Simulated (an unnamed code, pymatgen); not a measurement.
# Powder indexing, worked

Radiation: neutrons of λ = 1.494 Å. One phase. Its formula is Zr2Fe3Rh.

Calculated pattern (pymatgen): kinematic powder neutron diffraction, constant wavelength, bound coherent scattering lengths of natural elements, Lorentz factor 1/(sin² θ cos θ), nuclear scattering alone, isotropic B of 0.52 Å² (Rh), 0.56 Å² (Zr) and 0.67 Å² (Fe). In this Laue class inequivalent planes fall at the same angle; a line is named by one strong member, which may differ between radiations. Listed are the 25 strongest lines between 5° and 80°.

```
2θ (°)      I
20.103   18.6
21.211    7.2
33.828   37.3
35.206   12.8
39.665   61.3
40.862   28.1
40.874  100.0
41.467   85.2
43.195   89.4
49.625   22.3
52.604    2.5
54.065    5.8
55.014    2.9
55.499    2.2
59.617    4.6
62.298   23.8
63.150   14.4
63.177    4.4
64.888   32.8
66.175   48.3
67.026   40.8
71.165   70.1
74.435   65.9
76.026    2.6
78.030    8.3
```

Find the lattice, the cell and the symmetry.

A cell with hexagonal axes accounts for every line: 1/d² = 4(h² + hk + k²)/(3a²) + l²/c². Least squares over the listed lines gives 4/(3a²) = 0.054635 and 1/c² = 0.006066 Å⁻².

```
2θ (°)  1/d² obs  hkl  1/d² calc
20.103   0.05459  003    0.05459
21.211   0.06070  101    0.06070
33.828   0.15169  104    0.15169
35.206   0.16390  110    0.16390
39.665   0.20628  015    0.20628
40.862   0.21838  006    0.21837
40.874   0.21850  113    0.21850
41.467   0.22460  021    0.22460
43.195   0.24280  202    0.24280
49.625   0.31560  024    0.31559
52.604   0.35186  107    0.35186
54.065   0.37018  205    0.37019
55.014   0.38227  116    0.38228
55.499   0.38851  211    0.38851
```

(The table shows the first 14 lines; the rest index alike.) Cell: a = 4.9401 Å, c = 12.8396 Å; volume 271.4 Å³.

All indices obey -h+k+l=3n, so the lattice is rhombohedrally centred (R). The space group sets no further condition on zones or rows. Absences alone leave R3, R-3, R32, R3m and R-3m; intensities must choose among them.

In the model, 3 formula units of Zr2Fe3Rh fill the cell, 15.1 Å³ a site, density 8.31 g/cm³.

The structure behind the pattern is Zr2Fe3Rh in R-3m (no. 166):

| site | atom | x | y | z |
| --- | --- | --- | --- | --- |
| 3b | Rh | 2/3 | 1/3 | 5/6 |
| 6c | Zr | 0 | 0 | 0.8788 |
| 9e | Fe | 1/2 | 0 | 0 |

The structure is made up (other elements in a known structure type) and was relaxed with DFT (PBE) in that symmetry; it need not be stable.

Measured cost of the runs behind these results (Zr2Fe3Rh), all on 4 threads of Arm Neoverse V1, shared host:

| program | run | level | atoms | k-mesh | cutoff | wall time |
| --- | --- | --- | --- | --- | --- | --- |
| pymatgen | neutron powder pattern | – | – | – | – | 1.8 s |
| unnamed code | cell relaxation | PBE, spin-polarised | 6 | 7×7×7 | 420 eV | 77 s |

[Logs are printed without paths, hosts, clocks, repeated set-up lines and the standing remarks that a program may print on its own settings, such as how far it seeks lower states.]

[A formula made up here can match a known compound.]
